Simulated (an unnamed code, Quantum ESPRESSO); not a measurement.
# Mode couplings of MgAu in the L11 ordering in a second program, part 3 of 3

Each step names its level of theory.

So far. Step 2 (Relaxing tightly for phonons): The largest force is now zero by symmetry and the largest stress component 5.8e-4 GPa. Step 3 (Ground state with pw.x): With these potentials, mesh and smearing the cell is at -0.14 GPa. The relaxed cell has a = 3.304, c = 12.418 Å (conventional setting).

The structure was built from a prototype and need not be the compound's stable phase.

## (4) Second program, linear response: Gaussian smearing of 0.2 eV (continued)

Level of this step: DFT PBE, scalar-relativistic, plane waves, GBRV ultrasoft pseudopotentials (Quantum ESPRESSO).

As ph.x prints them, no sum rule imposed; at the zone centre the sum is no linewidth. Double-delta sums:

```tsv
q1	q2	q3	star	mode	omega (meV)	lambda_q, sigma 0.1 eV	lambda_q, sigma 0.2 eV	lambda_q, sigma 0.3 eV	lambda_q, sigma 0.4 eV	half width at sigma 0.2 (meV)
0	0	0	1	1	-1.155	0	0	0	0	4.14e-5
0	0	0	1	2	-1.155	0	0	0	0	4.14e-5
0	0	0	1	3	0.5156	0	0	0	0	0
0	0	0	1	4	18.44	0	0.0021	0.0062	0.0073	8.69e-4
0	0	0	1	5	18.44	0	0.0021	0.0062	0.0073	8.69e-4
0	0	0	1	6	27.46	0	0.0011	0.0045	0.0077	0.001075
0	0	0.5	3	1	4.948	0.0225	0.1123	0.1683	0.1895	0.003391
0	0	0.5	3	2	7.138	0.0057	0.0986	0.1445	0.1447	0.006162
0	0	0.5	3	3	8.14	0.0147	0.0592	0.0603	0.0551	0.004797
0	0	0.5	3	4	22.93	6.00e-4	0.0056	0.0076	0.0079	0.003639
0	0	0.5	3	5	29.34	0.0286	0.0955	0.0958	0.0902	0.101
0	0	0.5	3	6	29.38	0.0105	0.0319	0.0276	0.0237	0.03383
0	0.5	0.5	3	1	-5.665	-0.1711	-0.0754	-0.0435	-0.0349	0.002978
0	0.5	0.5	3	2	-3.237	-0.9717	-1.111	-0.9405	-0.8097	0.01431
0	0.5	0.5	3	3	7.258	6.00e-4	0.0359	0.0534	0.055	0.002316
0	0.5	0.5	3	4	21.97	0.0339	0.0255	0.0213	0.0178	0.0151
0	0.5	0.5	3	5	27.27	0.0088	0.0057	0.0067	0.0081	0.005252
0	0.5	0.5	3	6	29.21	6.00e-4	0.0063	0.0122	0.0148	0.006617
0.5	0.5	0.5	1	1	5.853	0.0012	0.0534	0.0996	0.1096	0.002233
0.5	0.5	0.5	1	2	5.853	0.0012	0.0534	0.0996	0.1096	0.002233
0.5	0.5	0.5	1	3	10.55	7.00e-4	0.0057	0.0057	0.0074	7.86e-4
0.5	0.5	0.5	1	4	18.88	1.00e-4	0.001	0.0016	0.0019	4.55e-4
0.5	0.5	0.5	1	5	18.88	1.00e-4	0.001	0.0016	0.0019	4.55e-4
0.5	0.5	0.5	1	6	31.67	0.0088	0.0822	0.0853	0.0773	0.1013
```

## (5) Electron–phonon run: Gaussian smearing of 0.2 eV

The cheapest meshes give a first estimate and the cost of a run.

This step: DFT PBE, scalar-relativistic, plane waves, PAW (unnamed code).

input.yaml reads:

```yaml
crystal:
  lattice:
    - [3.9472856547, 1.6112225332, 1.6112225332]
    - [1.6112225332, 3.9472856547, 1.6112225332]
    - [1.6112225332, 1.6112225332, 3.9472856547]
  atoms:
    - { symbol: Au, position: [0.0, 0.0, 0.0] }
    - { symbol: Mg, position: [0.5, 0.5, 0.5] }
kpoints:
  mp_grid: { grid: [6, 6, 6] }
hamiltonian:
  xc: pbe
scf:
  occupations: { method: gaussian, width: 0.2 }
output:
  eigenvalues: true
phonons:
  method: dfpt
  qmesh: [2, 2, 2]
  temperatures: { t_max: 1000, t_step: 50 }
  qpath:
    path:
      - [[0.0, 0.0, 0.0], [0.5, 0.5, 0.5], [0.79794646, 0.20205354, 0.5]]
      - [[0.5, -0.20205354, 0.20205354], [0.5, 0.0, 0.0], [0.0, 0.0, 0.0], [0.35102677, -0.35102677, 0.0]]
      - [[0.64897323, 0.0, 0.35102677], [0.5, 0.0, 0.5], [0.0, 0.0, 0.0]]
    npoints: 10
  electrical_resistivity:
    mesh: [12, 12, 12]
    temperatures: [20.0, 50.0, 77.0, 100.0, 150.0, 200.0, 300.0, 400.0, 600.0, 800.0]
  electron_occupations: "off"
```

Launch:

```
dft run input.yaml --threads 4 --pin off --max-ram 8192MiB --backend cpu --events-out ev --progress --plain --runs-dir out
```

The program printed:

```text
[the first part of the log is left out]
  E_nonlocal   = 167.730006
  E_hartree    = 1469.861835
  E_xc         = -257.514245
  E_vxc        = -313.243117  (∫ρ·V_xc dr)
  E_paw        = -9998.679930  (= ΣΔE_a)
  E_vpaw       = -389.631133  (= ΣTr[D̂ρ^β])
  E_aug_tail   = 0.001385  (compensation charges beyond the density's cutoff)
  E_ewald      = -3389.817638
  E_smearing   = -0.023211  (= −TS)
  E_closure    = 0.000000  (closes the sum)
  Σ components = -15073.892718   (vs F -15073.892718, Δ=0.00e0)
--- Band table (eV; the first three rows and the last of 32) ---
  k-point 0: bands = ["-93.4312", "-63.6647", "-44.9596", "-44.7986", "-44.7986", "-30.4184", "-30.4184", "-30.4064", "3.9645", "6.9535", "7.9150", "7.9150", "8.3340", "8.3340", "13.1342", "16.3360", "23.1517", "23.1517", "24.0929"]
  k-point 1: bands = ["-93.4310", "-63.6644", "-44.9588", "-44.8061", "-44.8006", "-30.4226", "-30.4195", "-30.4061", "4.5531", "7.1716", "7.7739", "7.9889", "8.1612", "8.2979", "13.6280", "16.9328", "19.3065", "22.1025", "22.6218"]
  k-point 2: bands = ["-93.4306", "-63.6638", "-44.9571", "-44.8212", "-44.8046", "-30.4310", "-30.4216", "-30.4056", "5.9683", "7.1197", "7.5891", "8.1020", "8.2915", "8.8537", "13.9648", "15.2346", "18.5482", "19.9273", "20.9620"]
  k-point 31: bands = ["-93.4312", "-63.6647", "-44.9597", "-44.7986", "-44.7986", "-30.4185", "-30.4185", "-30.4077", "5.5267", "7.2233", "7.9050", "7.9050", "7.9344", "8.4253", "8.4253", "21.8964", "22.1650", "22.1650", "25.0191"]
--- Phonons (Γ-DFPT): 2 representative perturbations + reference (Σ response iterations 9) ---
  ASR residual: 2.631e-5 → 0.000e0 eV/Å²; symmetrization residual: 4.547e-8 eV/Å²
  ASR residual per site (eV/Å²): 2.63e-5 8.84e-6
  Γ frequencies (cm⁻¹): 0.00 0.00 0.00 146.27 146.27 218.16
--- Phonons (arbitrary-q DFPT): 4 irreducible q on the 2×2×2 mesh ---
  q = [0.0000, 0.0000, 0.0000] (star 1, of the zone-centre solve; hermiticity 3.79e-8, symmetrization 5.32e-12): -0.00 0.00 0.00 146.27 146.27 218.16
  q = [0.0000, 0.0000, -0.5000] (star 3, 4 solved perturbations in 360 linear systems a pass and spin channel, the states on 112 of 216 k-point pairs; hermiticity 1.85e-8, symmetrization 8.78e-10): 43.77 58.35 69.00 184.15 234.40 241.59
  q = [0.0000, -0.5000, -0.5000] (star 3, 4 solved perturbations in 360 linear systems a pass and spin channel, the states on 112 of 216 k-point pairs; hermiticity 9.28e-8, symmetrization 5.34e-13): -44.03 -25.95 60.15 175.88 216.73 232.58
  q = [-0.5000, -0.5000, -0.5000] (star 1, 2 solved perturbations on 68 of 216 k-point pairs; hermiticity 4.95e-10, symmetrization 2.12e-10): 45.98 45.98 83.03 151.56 151.56 272.02
  sum rule: each row above includes the acoustic sum rule's correction from the zone centre's row sums; it moved no ω² by more than (0.34 cm⁻¹)²
  mesh force constants: q→R imaginary residual 3.60e-17; ASR residual 2.631e-5 → 0.000e0 eV/Å²; symmetrization residual 2.220e-15 eV/Å²
  interpolated dispersion: 73 rows × 6 modes
  density of states and harmonic sums: on the 22×22×22 q-mesh, interpolated from the force constants of a 2×2×2 supercell (no non-analytic term)
  largest difference from the sums on the solved wave vectors: F 2.40e-1 eV, S 3.05e-4 and C_V 6.50e-5 eV/K
  zero-point energy: 0.045766 eV/cell   skipped modes (ω ≤ 0): 376, of them read as no rigid motion or as one in doubt: 373 (3.713e-1 modes/cell left out, lowest -44.03 cm⁻¹)   left out of the sums: 6.19e-2 of the cell's modes: C_V's classical limit lies that fraction below 3 k_B per atom; for a crystal, a wire or a layer, F and S can be off by more, and a phonons.interpolated_qmesh denser along its periods is the remedy for the sampling
Error: electrical resistivity: the mode of lowest frequency at the wavevector [0.0000, -0.5000, -0.5000] is imaginary, -44.03 cm⁻¹ (written negative): the force constants describe an unstable lattice; relax the structure, enlarge phonons.supercell (under dfpt, kpoints.mp_grid), or, with a block electrical_resistivity or superconductivity, name a file of force constants under which the crystal is stable (phonons.electron_phonon_force_constants)
The harmonic force constants that this run solved are whole in <dir>
```

Elapsed: 27 s, on 4 threads of Arm Neoverse V2, shared host; peak memory 0.6 GiB.

The run ended with an error.

The program's message: “electrical resistivity: the mode of lowest frequency at the wavevector [0.0000, -0.5000, -0.5000] is imaginary, -44.03 cm⁻¹ (written negative): the force constants describe an unstable lattice; relax …”

The run stops because a mode is imaginary on the scattering mesh, where no scattering rate is defined; denser k meshes, other smearings and, between solved wavevectors, finer q meshes show whether the instability is real.

## (6) What came out

```json
{
 "phonon run of the rows without a label of their own": "PBE, q 2×2×2, k 8×8×8"
}
```

**Reading.** In the run with Gaussian smearing of 0.2 eV: a mode at q = (0, 0.5, 0.5) is imaginary, 45.7i cm⁻¹, so the lattice is unstable on these meshes and at this level, and no λ is read from its Gaussian sums. Under gradient-corrected functionals ph.x can misplace modes where the density is low; no frozen-phonon run checks these frequencies. Spin–orbit coupling, left out here, matters for Au. The structure was built by hand as an ordered model, and its stability against other phases was not tested.

[Logs are printed without paths, hosts, clocks, repeated set-up lines and the standing remarks that a program may print on its own settings, such as how far it seeks lower states.]

[Hosts, paths, dates, database ids (printed as entryN), source tags and the programs' standing remarks are cut or masked in the printed files.]

[This study's Quantum ESPRESSO runs used version 7.5.]
